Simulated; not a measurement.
# A SnSe2/CdBr2 heterostructure: alignment and tunnelling, part 3 of 4

Wanted: offsets, T(E) and decay with thickness for SnSe2/CdBr2. The lead is SnSe2 1T layers and the layer set into it CdBr2 1T layers, on a common net of side 3.84 Å (+0.0 % and -4.0 % against typed lattice constants near PBE's). Layer spacings come from each crystal relaxed along the normal on that net, and the joins take the mean spacing. The first steps treat the bulk crystals alone.

PBE+D3(BJ) DFT, plane waves, PAW files (the session's first sound run).

So far. Step 5 (The bulk crystal and its band edges, strain 0, crystal …): The searched edges give 0.335 eV, under the 0.583 eV of the mesh, which misses an edge.

**6. T(E) of the stack, stack SnSe2 12 / CdBr2 3, barrier thickness 6.32 Å**

This step: PBE DFT, plane waves, PAW files; ballistic transmission by layer matching, the first crystal as both leads.

System of this step: SnSe2 (12) / CdBr2 (3). The cell holds 15 atoms: 8 Se, 4 Sn, 2 Br and 1 Cd. Its edges and angles: a = 3.840 Å, b = 3.840 Å, c = 30.531 Å, α = 90.0°, β = 90.0°, γ = 120.0°. Regions: 0: SnSe2, 12 atoms (8 Se and 4 Sn); 1: CdBr2, 3 atoms (2 Br and 1 Cd). The structure's axis is c.

The layer is set into the first crystal, whose middle serves as both leads. T(E) is solved over a window about the lead's gap, at the wavevectors (0, 0) and (0, 0.4349).

Input file input.yaml:

```yaml
crystal:
  lattice:
    - [3.84, 0.0, 0.0]
    - [-1.92, 3.3255375505, 0.0]
    - [0.0, 0.0, 30.5308737598]
  atoms:
    - { symbol: Se, position: [0.3333333333, 0.6666666667, 0.0] }
    - { symbol: Sn, position: [0.0, 0.0, 0.0521977816] }
    - { symbol: Se, position: [0.6666666667, 0.3333333333, 0.1043955632] }
    - { symbol: Se, position: [0.3333333333, 0.6666666667, 0.1967832639] }
    - { symbol: Sn, position: [0.0, 0.0, 0.2489810455] }
    - { symbol: Se, position: [0.6666666667, 0.3333333333, 0.3011788271] }
    - { symbol: Se, position: [0.3333333333, 0.6666666667, 0.3935665277] }
    - { symbol: Sn, position: [0.0, 0.0, 0.4457643093] }
    - { symbol: Se, position: [0.6666666667, 0.3333333333, 0.4979620909] }
    - { symbol: Se, position: [0.3333333333, 0.6666666667, 0.5903497916] }
    - { symbol: Sn, position: [0.0, 0.0, 0.6425475732] }
    - { symbol: Se, position: [0.6666666667, 0.3333333333, 0.6947453548] }
    - { symbol: Br, position: [0.3333333333, 0.6666666667, 0.7931604715] }
    - { symbol: Cd, position: [0.0, 0.0, 0.8473726774] }
    - { symbol: Br, position: [0.6666666667, 0.3333333333, 0.9015848833] }
kpoints:
  mp_grid: { grid: [8, 8, 1] }
scf:
  occupations: { method: fermi_dirac, width: 0.02585 }
  max_iter: 120
hamiltonian:
  xc: pbe
output:
  eigenvalues: true
  transmission:
    leads: [[4, 7]]
    kpoints: [[0.0, 0.0], [0.0, 0.4349]]
    e_range: [-1.67, 2.13]
    de: 0.05
  write_potential: true
  write_density: true
  volumetric_format: npy
```

The run is started by

```bash
$ dft run input.yaml --threads 4 --pin off --max-ram 10240MiB --backend cpu --events-out ev --progress --plain --runs-dir out
```

Numbers of over 12 decimals in the logs are rounded to 6 here.

Output:

```text
[...]
Crystal: 15 atoms, lattice volume = 389.881 Å³
Basis set: ecut = 420 eV, 7567 PW (Γ)
Bands: 131, of which v1, the nominal top of the filled ones, is band 109 counted from 1 (108 counted from 0)
Symmetry: 12 space group operations
[...]
k-points: 10 of 64
[...]
SCF iter   1: F=—  HF=-81676.609979 eV  |F-HF|=—  |Δ(HF+E_count)|=         —  Δρ=1.35e-3  dr2=1.19e-2  ethr=1.77e-3  ⟨swp⟩=6.1  Hψ=4835  notcnv=0  defer=34
[...]
SCF iter   8: F=-81676.610714 eV  HF=-81676.610714 eV  |F-HF|=1.50e-7  |Δ(HF+E_count)|=   1.13e-6  Δρ=3.95e-6  dr2=7.41e-8  ethr=4.59e-11  ⟨swp⟩=8.7  Hψ=5958  notcnv=0
SCF 1 converged in 8 iterations: F = -81676.610714 eV  dr2 = 7.41e-8
[...]
transmission: 16 of 82 steps passed
transmission: 24 of 82 steps passed
[...]
transmission: 82 of 82 steps passed
SCF converged after 8 iterations
Free energy (F): -81676.610714 eV
[...]
Internal energy: -81676.610713 eV  (E = F + TS)
E sigma→0 (E₀):  -81676.610714 eV
Entropy (-TS):   -0.000001 eV (-0.000 meV/atom)
Fermi energy:    8.115912 eV
[...]
--- Band table (eV; the first three rows and the last of 10) ---
  k-point 0: bands = [... 105 lower, 7.5679, 7.5837, 7.6135, 7.6135, 8.7367, 9.3543, 9.6312, 10.1673, ... 18 higher]
  k-point 1: bands = [... 105 lower, 7.5562, 7.6571, 7.7256, 7.7685, 9.7005, 9.7793, 9.9421, 10.0618, ... 18 higher]
  k-point 2: bands = [... 105 lower, 7.4266, 7.5798, 7.6275, 7.6815, 9.0660, 9.2906, 9.5935, 9.7937, ... 18 higher]
  k-point 9: bands = [... 105 lower, 6.9620, 7.0884, 7.3205, 7.4192, 8.9022, 9.2118, 9.5185, 9.8225, ... 18 higher]
--- Transmission ---
  basis      : 109 plane waves across, 41 finite elements along
  points     : 2, as listed
  energies   : 77 from -1.670000 to 2.130000 eV about the Fermi level, 0.050000 eV apart; the leads are filled to 0.000000 eV, and channels, transmission and decay are at -0.020000 eV
  crystal 0  : Se2Sn1, at the sites [4, 7], period 6.0080 Å, over 24.03 Å; its Hamiltonian steps by up to 64.6 meV: too much for a lead, lay more layers or, if its atoms are ordered, name the step of that order
    offset         : up to 0.0000 Å between an atom of the period and one for which it stands
    channels       : 0.000000e0 a spin
    conductance    : none, the energies end too early or step too widely for 300 K: set another output.transmission.e_range or a lower de, or, where they end at an eighth of basis.ecutwfc, a higher one
    slowest decay  : 0.0624 /Å at (0.0000, 0.0000)
  junction   : crystal 0 to crystal 0, 10.61 to 35.13 Å
    transmission   : 0.000000e0 a spin
[...]
```

The job ended after 11 s (4 threads of Intel Xeon Platinum 8488C (Sapphire Rapids), shared host; peak memory 1.5 GiB; 43 s of CPU time).

This step gave:

```yaml
free_energy: -81676.6107 eV
fermi_energy: 8.116 eV
potential_step_in_the_lower_lead: 64.6 meV
slowest_decay_in_the_lead_at_its_filling_level: 0.0624 Å⁻¹
```

One spin. The transmission, mean over the listed wavevectors by energy, zero at the Fermi level:

energy (eV), transmission, mean over the listed wavevectors and a bar:
```
    -1.67      0.121 ################
    -1.52      0.119 ################
    -1.42      0.118 ################
    -1.32      0.228 ##############################
    -1.27      0.215 ############################
    -1.17      0.198 ##########################
    -1.02      0.162 #####################
    -0.87      0.102 #############
    -0.77      0.095 #############
    -0.62      0.079 ##########
    -0.47      0.052 #######
    -0.37      0.024 ###
    -0.22      0.000 
    -0.12      0.000 
    -0.02      0.000 
     0.03      0.000 
     0.18      0.005 #
     0.28      0.040 #####
     0.43      0.094 ############
     0.48      0.123 ################
     0.58      0.119 ################
     0.68      0.157 #####################
     0.83      0.175 #######################
     0.93      0.180 ########################
     1.08      0.184 ########################
     1.23      0.187 #########################
     1.33      0.188 #########################
     1.48      0.190 #########################
     1.58      0.191 #########################
     1.63      0.191 #########################
     1.73      0.189 #########################
     1.88      0.181 ########################
     1.98      0.165 ######################
     2.13      0.096 #############
```

Lower lead, k parallel (0, 0); values up to 1.5 1/Å, a degenerate pair printed once or twice; energies at which all values exceed this have no row. Im kz of the slowest decaying states against energy, zero at the Fermi level:

| energy (eV) | decay 1 (Å⁻¹) | decay 2 (Å⁻¹) | decay 3 (Å⁻¹) | decay 4 (Å⁻¹) |
| --- | --- | --- | --- | --- |
| -1.67 | 0.886 | 1.15 | - | - |
| -1.52 | 0.726 | 0.953 | 1.13 | - |
| -1.37 | 0.570 | 0.995 | 1.12 | 1.49 |
| -1.22 | 0.393 | 1.02 | 1.10 | 1.47 |
| -1.07 | 1.03 | 1.08 | 1.45 | - |
| -0.92 | 1.04 | 1.07 | 1.43 | - |
| -0.77 | 0.0619 | 1.04 | 1.05 | 1.41 |
| -0.62 | 1.03 | 1.05 | 1.39 | - |
| -0.47 | 0.0984 | 1.01 | 1.05 | 1.37 |
| -0.32 | 0.284 | 0.995 | 1.05 | 1.35 |
| -0.17 | 0.0490 | 0.367 | 0.976 | 1.04 |
| -0.02 | 0.0624 | 0.421 | 0.957 | 1.04 |
| 0.13 | 0.0656 | 0.459 | 0.937 | 1.04 |
| 0.33 | 0.0551 | 0.495 | 0.910 | 1.03 |
| 0.48 | 0.0251 | 0.514 | 0.889 | 1.03 |
| 0.63 | 0.528 | 0.868 | 1.02 | 1.21 |
| 0.78 | 0.539 | 0.846 | 1.02 | 1.19 |
| 0.93 | 0.546 | 0.823 | 1.01 | 1.17 |
| 1.08 | 0.550 | 0.799 | 1.01 | 1.15 |
| 1.23 | 0.552 | 0.775 | 0.998 | 1.13 |
| 1.38 | 0.552 | 0.749 | 0.991 | 1.11 |
| 1.53 | 0.550 | 0.722 | 0.983 | 1.08 |
| 1.68 | 0.546 | 0.694 | 0.975 | 1.06 |
| 1.83 | 0.540 | 0.663 | 0.966 | 1.04 |
| 1.98 | 0.532 | 0.630 | 0.957 | 1.01 |
| 2.13 | 0.523 | 0.592 | 0.948 | 0.990 |

Lower lead, k parallel (0, 0). Table of Re kz of states that move upwards by energy, zero at the Fermi level:

| energy (eV) | channel 1 (Å⁻¹) | channel 2 (Å⁻¹) | channel 3 (Å⁻¹) |
| --- | --- | --- | --- |
| -1.67 | -0.265 | - | - |
| -1.57 | -0.248 | - | - |
| -1.47 | -0.232 | - | - |
| -1.37 | -0.216 | - | - |
| -1.27 | -0.200 | - | - |
| -1.17 | -0.183 | - | - |
| -1.07 | -0.403 | -0.403 | -0.167 |
| -0.97 | -0.151 | -0.149 | -0.149 |
| -0.87 | -0.134 | - | - |
| -0.77 | -0.117 | - | - |
| -0.62 | -0.0908 | 0.226 | 0.226 |
| -0.52 | -0.0714 | 0.385 | 0.385 |
| -0.42 | -0.0489 | - | - |
| -0.32 | -0.0115 | - | - |
| -0.22 | - | - | - |
| -0.12 | - | - | - |
| -0.02 | - | - | - |
| 0.08 | - | - | - |
| 0.18 | - | - | - |
| 0.28 | - | - | - |
| 0.38 | - | - | - |
| 0.48 | - | - | - |
| 0.58 | 0.0415 | - | - |
| 0.68 | 0.0687 | - | - |
| 0.78 | 0.0917 | - | - |
| 0.88 | 0.113 | - | - |
| 0.98 | 0.135 | - | - |
| 1.08 | 0.156 | - | - |
| 1.23 | 0.188 | - | - |
| 1.33 | 0.210 | - | - |
| 1.43 | 0.233 | - | - |
| 1.53 | 0.257 | - | - |
| 1.63 | 0.282 | - | - |
| 1.73 | 0.309 | - | - |
| 1.83 | 0.338 | - | - |
| 1.93 | 0.369 | - | - |
| 2.03 | 0.405 | - | - |
| 2.13 | 0.451 | - | - |

Lower lead, k parallel (0, 0.4349); values up to 1.5 1/Å, a degenerate pair printed once or twice; energies at which all values exceed this have no row. Table of Im kz of the slowest decaying states by energy, zero at the Fermi level:

| energy (eV) | decay 1 (Å⁻¹) | decay 2 (Å⁻¹) | decay 3 (Å⁻¹) | decay 4 (Å⁻¹) |
| --- | --- | --- | --- | --- |
| -1.5200 | 0.0742 | 0.211 | 0.978 | - |
| -1.2700 | 0.0691 | 0.128 | 0.951 | - |
| -1.0200 | 0.123 | 0.923 | - | - |
| -0.7700 | 0.0784 | 0.141 | 0.895 | - |
| -0.5200 | 0.0831 | 0.122 | 0.142 | 0.867 |
| -0.2700 | 0.129 | 0.139 | 0.216 | 0.838 |
| -0.0200 | 0.0951 | 0.140 | 0.279 | 0.809 |
| 0.2300 | 0.123 | 0.319 | 0.779 | - |
| 0.4800 | 0.0480 | 0.348 | 0.748 | - |
| 0.7300 | 0.122 | 0.368 | 0.717 | - |
| 0.9800 | 0.0393 | 0.160 | 0.383 | 0.684 |
| 1.2300 | 0.140 | 0.181 | 0.392 | 0.650 |
| 1.4800 | 0.184 | 0.194 | 0.398 | 0.614 |
| 1.7300 | 0.200 | 0.211 | 0.400 | 0.576 |
| 1.9800 | 0.203 | 0.229 | 0.398 | 0.536 |

Lower lead, k parallel (0, 0.4349). Re kz of states that move upwards against energy, zero at the Fermi level:

| energy (eV) | channel 1 (Å⁻¹) | channel 2 (Å⁻¹) |
| --- | --- | --- |
| -1.620 | 0.0374 | - |
| -1.420 | 0.107 | - |
| -1.220 | 0.166 | - |
| -1.020 | -0.347 | 0.230 |
| -0.820 | -0.231 | - |
| -0.620 | -0.0979 | - |
| -0.420 | - | - |
| -0.220 | - | - |
| -0.020 | - | - |
| 0.180 | -0.325 | - |
| 0.380 | -0.234 | - |
| 0.580 | -0.172 | - |
| 0.780 | -0.106 | - |
| 0.980 | - | - |

At the listed wavevectors the lead's channels close after -0.32 eV and open again at +0.18 eV (grid energies). At +0.38 eV, 0.2 eV over the upper of these grid energies, the mean transmission is 0.074, and at -0.52 eV it is 0.063. In the worse lead the potential repeats within 65 meV, which the program flags as too much for a lead, so the lead is short or a field runs through it.

**7. Transmission through the layer, stack SnSe2 12 / CdBr2 6, barrier thickness 12.81 Å**

System of this step: SnSe2 (12) / CdBr2 (6). The cell holds 18 atoms: 8 Se, 4 Sn, 4 Br and 2 Cd. Cell: a = 3.840 Å, b = 3.840 Å, c = 37.030 Å, α = 90.0°, β = 90.0°, γ = 120.0°. Regions: 0: SnSe2, 12 atoms (8 Se and 4 Sn); 1: CdBr2, 6 atoms (4 Br and 2 Cd). The structure's axis is c.

A thicker layer on the same net, with the same lead.

Input file input.yaml:

```yaml
crystal:
  lattice:
    - [3.84, 0.0, 0.0]
    - [-1.92, 3.3255375505, 0.0]
    - [0.0, 0.0, 37.0298875724]
  atoms:
    - { symbol: Se, position: [0.3333333333, 0.6666666667, 0.0] }
    - { symbol: Sn, position: [0.0, 0.0, 0.0430366924] }
    - { symbol: Se, position: [0.6666666667, 0.3333333333, 0.0860733848] }
    - { symbol: Se, position: [0.3333333333, 0.6666666667, 0.162246374] }
    - { symbol: Sn, position: [0.0, 0.0, 0.2052830664] }
    - { symbol: Se, position: [0.6666666667, 0.3333333333, 0.2483197588] }
    - { symbol: Se, position: [0.3333333333, 0.6666666667, 0.3244927479] }
    - { symbol: Sn, position: [0.0, 0.0, 0.3675294403] }
    - { symbol: Se, position: [0.6666666667, 0.3333333333, 0.4105661327] }
    - { symbol: Se, position: [0.3333333333, 0.6666666667, 0.4867391219] }
    - { symbol: Sn, position: [0.0, 0.0, 0.5297758143] }
    - { symbol: Se, position: [0.6666666667, 0.3333333333, 0.5728125067] }
    - { symbol: Br, position: [0.3333333333, 0.6666666667, 0.6539550566] }
    - { symbol: Cd, position: [0.0, 0.0, 0.6986526273] }
    - { symbol: Br, position: [0.6666666667, 0.3333333333, 0.7433501979] }
    - { symbol: Br, position: [0.3333333333, 0.6666666667, 0.8294623087] }
    - { symbol: Cd, position: [0.0, 0.0, 0.8741598794] }
    - { symbol: Br, position: [0.6666666667, 0.3333333333, 0.91885745] }
kpoints:
  mp_grid: { grid: [8, 8, 1] }
scf:
  occupations: { method: fermi_dirac, width: 0.02585 }
  max_iter: 120
hamiltonian:
  xc: pbe
output:
  eigenvalues: true
  dos: { projected: true, e_range: [-5, 7], de: 0.05 }
  transmission:
    leads: [[4, 7]]
    kpoints: [[0.0, 0.0], [0.0, 0.4349]]
    e_range: [-1.67, 2.13]
    de: 0.05
  write_potential: true
  write_density: true
  volumetric_format: npy
  elf: true
checkpoint:
  write: b6.run
  compress: false
  write_wavefunctions: false
```

Output:

```text
[...]
Crystal: 18 atoms, lattice volume = 472.874 Å³
Basis set: ecut = 420 eV, 9219 PW (Γ)
Bands: 152, of which v1, the nominal top of the filled ones, is band 126 counted from 1 (125 counted from 0)
Symmetry: 12 space group operations
[...]
k-points: 10 of 64
[...]
SCF iter   1: F=—  HF=-95499.937131 eV  |F-HF|=—  |Δ(HF+E_count)|=         —  Δρ=1.25e-3  dr2=1.35e-2  ethr=1.77e-3  ⟨swp⟩=6.5  Hψ=5720  notcnv=0  defer=56
[...]
SCF iter   8: F=-95499.937319 eV  HF=-95499.937319 eV  |F-HF|=1.49e-7  |Δ(HF+E_count)|=   1.20e-6  Δρ=3.60e-6  dr2=7.79e-8  ethr=3.97e-11  ⟨swp⟩=9.0  Hψ=7002  notcnv=0
SCF 1 converged in 8 iterations: F = -95499.937319 eV  dr2 = 7.79e-8
[...]
transmission: 16 of 104 steps passed
transmission: 24 of 104 steps passed
[...]
transmission: 104 of 104 steps passed
SCF converged after 8 iterations
Free energy (F): -95499.937319 eV
[...]
Internal energy: -95499.937318 eV  (E = F + TS)
E sigma→0 (E₀):  -95499.937318 eV
Entropy (-TS):   -0.000001 eV (-0.000 meV/atom)
Fermi energy:    7.802857 eV
[...]
--- Band table (eV; the first three rows and the last of 10) ---
  k-point 0: bands = [... 122 lower, 7.2616, 7.2616, 7.3079, 7.3079, 8.4708, 8.9610, 9.2920, 9.7951, ... 22 higher]
  k-point 1: bands = [... 122 lower, 7.2495, 7.3523, 7.4194, 7.4566, 9.3998, 9.4759, 9.6160, 9.7530, ... 22 higher]
  k-point 2: bands = [... 122 lower, 7.1229, 7.2724, 7.3264, 7.3763, 8.7556, 8.9980, 9.2746, 9.4914, ... 22 higher]
  k-point 9: bands = [... 122 lower, 6.6594, 6.7911, 7.0091, 7.1133, 8.6016, 8.8912, 9.2306, 9.5080, ... 22 higher]
--- Transmission ---
  basis      : 109 plane waves across, 52 finite elements along
  points     : 2, as listed
[...]
channels       : 0.000000e0 a spin
[...]
slowest decay  : 0.0621 /Å at (0.0000, 0.0000)
  junction   : crystal 0 to crystal 0, 10.61 to 41.63 Å
    transmission   : 0.000000e0 a spin
[...]
```

It took 16 s on 4 threads; peak memory 2 GiB; 60 s of CPU time.

Numbers from this step:

```yaml
free_energy: -95499.9373 eV
fermi_energy: 7.803 eV
potential_step_in_the_lower_lead: 65.1 meV
```

One spin. Table of transmission, mean over the listed wavevectors by energy, zero at the Fermi level:

energy (eV), transmission, mean over the listed wavevectors and a bar:
```
   -1.620      0.014 #
   -1.420      0.011 #
   -1.220      0.010 #
   -1.020      0.008 
   -0.820      0.005 
   -0.620      0.004 
   -0.420      0.002 
   -0.220      0.000 
   -0.020      0.000 
    0.180      0.000 
    0.380      0.001 
    0.580      0.009 #
    0.780      0.021 #
    0.980      0.031 ##
    1.180      0.046 ###
    1.380      0.076 #####
    1.580      0.142 #########
    1.780      0.302 ##################
    1.980      0.500 ##############################
```

Projected DOS an atom over height of the atomic layer and energy from the Fermi level. Layers: Sn Se Se Sn Se Se Sn Se Se Sn Se Br Cd Br Br Cd Br Se; projections on atoms miss part of the total, and the computed bands can run out at the top of the range; a column is the mean of 2 neighbouring layers, the last of those left over.

Values in states/eV, 22 rows by 9 columns, each cell a mean:
```
0.04 0.06 0.04 0.06 0.04 0.02 0.01 0.01 0.02
0.24 0.36 0.22 0.36 0.24 0.07 0.02 0.02 0.07
0.62 0.61 0.30 0.61 0.62 0.16 0.01 0.01 0.16
1.09 1.00 0.44 1.00 1.09 0.25 0.02 0.02 0.25
0.92 0.81 0.33 0.81 0.92 0.20 0.02 0.02 0.20
0.84 0.91 0.39 0.91 0.84 0.20 0.01 0.01 0.20
0.20 0.26 0.10 0.26 0.20 0.04 0.01 0.01 0.04
0.04 0.03 0.01 0.03 0.04 0.14 0.55 0.55 0.14
0.04 0.01 0.01 0.01 0.04 0.19 0.77 0.77 0.19
0.31 0.36 0.33 0.36 0.31 0.15 0.02 0.02 0.15
0.60 0.54 0.52 0.54 0.60 0.29 0.01 0.01 0.29
0.25 0.28 0.27 0.28 0.25 0.13 0.00 0.00 0.13
0.01 0.01 0.01 0.01 0.01 0.01 0.00 0.00 0.01
0.32 0.40 0.78 0.40 0.32 0.28 0.00 0.00 0.28
1.01 0.83 1.45 0.83 1.01 1.01 0.02 0.02 1.01
0.61 0.69 1.22 0.69 0.61 0.94 0.27 0.27 0.94
0.49 0.54 0.77 0.54 0.49 1.45 1.42 1.42 1.45
0.73 0.71 0.92 0.71 0.73 1.21 0.83 0.83 1.21
0.72 0.69 0.83 0.69 0.72 1.27 0.86 0.86 1.27
0.54 0.57 0.66 0.57 0.54 0.99 0.69 0.69 0.99
0.49 0.47 0.49 0.47 0.49 0.68 0.44 0.44 0.68
0.37 0.39 0.39 0.39 0.37 0.34 0.21 0.21 0.34
```
Columns: height of the atomic layer (Å) from 2.39 to 35.5 (not evenly spaced); rows upwards: energy from the Fermi level (eV) from -4.97 to 6.92.

Valence density in the ca plane at fractional y = 0.000, with atoms of Sn and Cd within 0.2 Å of it. It is the smooth field of the valence electrons, not physical close to the nuclei.

Ten steps, logarithmic in the rise over the least value, from '0' (0 e/Å³) to '9' (14 e/Å³), each cell a mean:
```
12479852100000000136897421000000001479863100
11356532100000001123564311000000011246542110
11222222111000011122222211100000111222222111
22111112221100112221111122210001122111112221
22111112222100122221111122211011222111112222
22111112221100112221111122210001222111112222
22112112211000011221121122110001122212112211
11234322110000001122343211100000011234432110
12467742100000000125786321000000011367752100
12589963100000000136998421000000002479973100
```
Columns run along c (16.0 Å, from fractional 0.00 to 0.43 of the cell), rows up along a (3.8 Å). Atoms in or near the plane, at fractional coordinates: Sn at (0.04, 0.00), Sn at (0.21, 0.00), Sn at (0.37, 0.00).

ELF in the ca plane at fractional y = 0.000, with atoms of Sn and Cd within 0.2 Å of it. It is the smooth field of the valence electrons, not physical close to the nuclei.

Values, 6 rows by 16 columns, each cell a mean:
```
0.24 0.11 0.23 0.14 0.02 0.06 0.24 0.12 0.22 0.14 0.02 0.06 0.23 0.12 0.22 0.15
0.46 0.27 0.38 0.45 0.11 0.32 0.46 0.27 0.37 0.46 0.12 0.30 0.47 0.28 0.36 0.46
0.62 0.22 0.47 0.68 0.22 0.55 0.63 0.23 0.45 0.68 0.24 0.53 0.64 0.24 0.44 0.68
0.60 0.25 0.46 0.65 0.20 0.51 0.61 0.25 0.45 0.65 0.22 0.50 0.62 0.26 0.43 0.66
0.37 0.25 0.32 0.33 0.07 0.21 0.37 0.25 0.32 0.34 0.08 0.20 0.37 0.25 0.31 0.34
0.23 0.06 0.20 0.11 0.01 0.04 0.22 0.07 0.20 0.12 0.01 0.04 0.22 0.08 0.19 0.12
```
Columns run along c (16.0 Å, from fractional 0.00 to 0.43 of the cell), rows up along a (3.8 Å). Atoms in or near the plane, at fractional coordinates: Sn at (0.04, 0.00), Sn at (0.21, 0.00), Sn at (0.37, 0.00).

Electrostatic potential energy in the ca plane at fractional y = 0.000, with atoms of Sn and Cd within 0.2 Å of it. With pseudopotentials it is smooth inside the atoms' cores, unlike the true potential.

Values in eV, 6 rows by 16 columns, each cell a mean:
```
 2  9 -2 11 13 12  3  8 -1 10 13 12  4  7 -1 10
 8 -2  4 10 12 11  8 -2  4 10 12 11  8 -2  3 10
 7  9  9  7 12  9  7  9  9  7 11  9  7  9  9  7
 8  8  8  8 12 10  8  8  8  8 12 10  8  8  8  8
 6 -5  1 10 12 12  7 -5  0 10 12 12  7 -5  0 10
 1 17  0 10 13 12  2 16  1 10 13 12  2 14  1 10
```
Columns run along c (16.0 Å, from fractional 0.00 to 0.43 of the cell; values clipped at the 3rd and 97th percentile), rows up along a (3.8 Å). Atoms in or near the plane, at fractional coordinates: Sn at (0.04, 0.00), Sn at (0.21, 0.00), Sn at (0.37, 0.00).

At the listed wavevectors the lead's channels close after -0.32 eV and open again at +0.18 eV (grid energies). At +0.38 eV, 0.2 eV over the upper of these grid energies, the mean transmission is 6.9e-4, and at -0.52 eV it is 0.0031. In the worse lead the potential repeats within 65 meV, which the program flags as too much for a lead, so the lead is short or a field runs through it.

[end of part 3 of 4]

[Logs are printed without paths, hosts, clocks, repeated set-up lines and the standing remarks that a program may print on its own settings, such as how far it seeks lower states.]

[Hosts, paths, dates, database ids (printed as entryN), source tags and the programs' standing remarks are cut or masked in the printed files.]
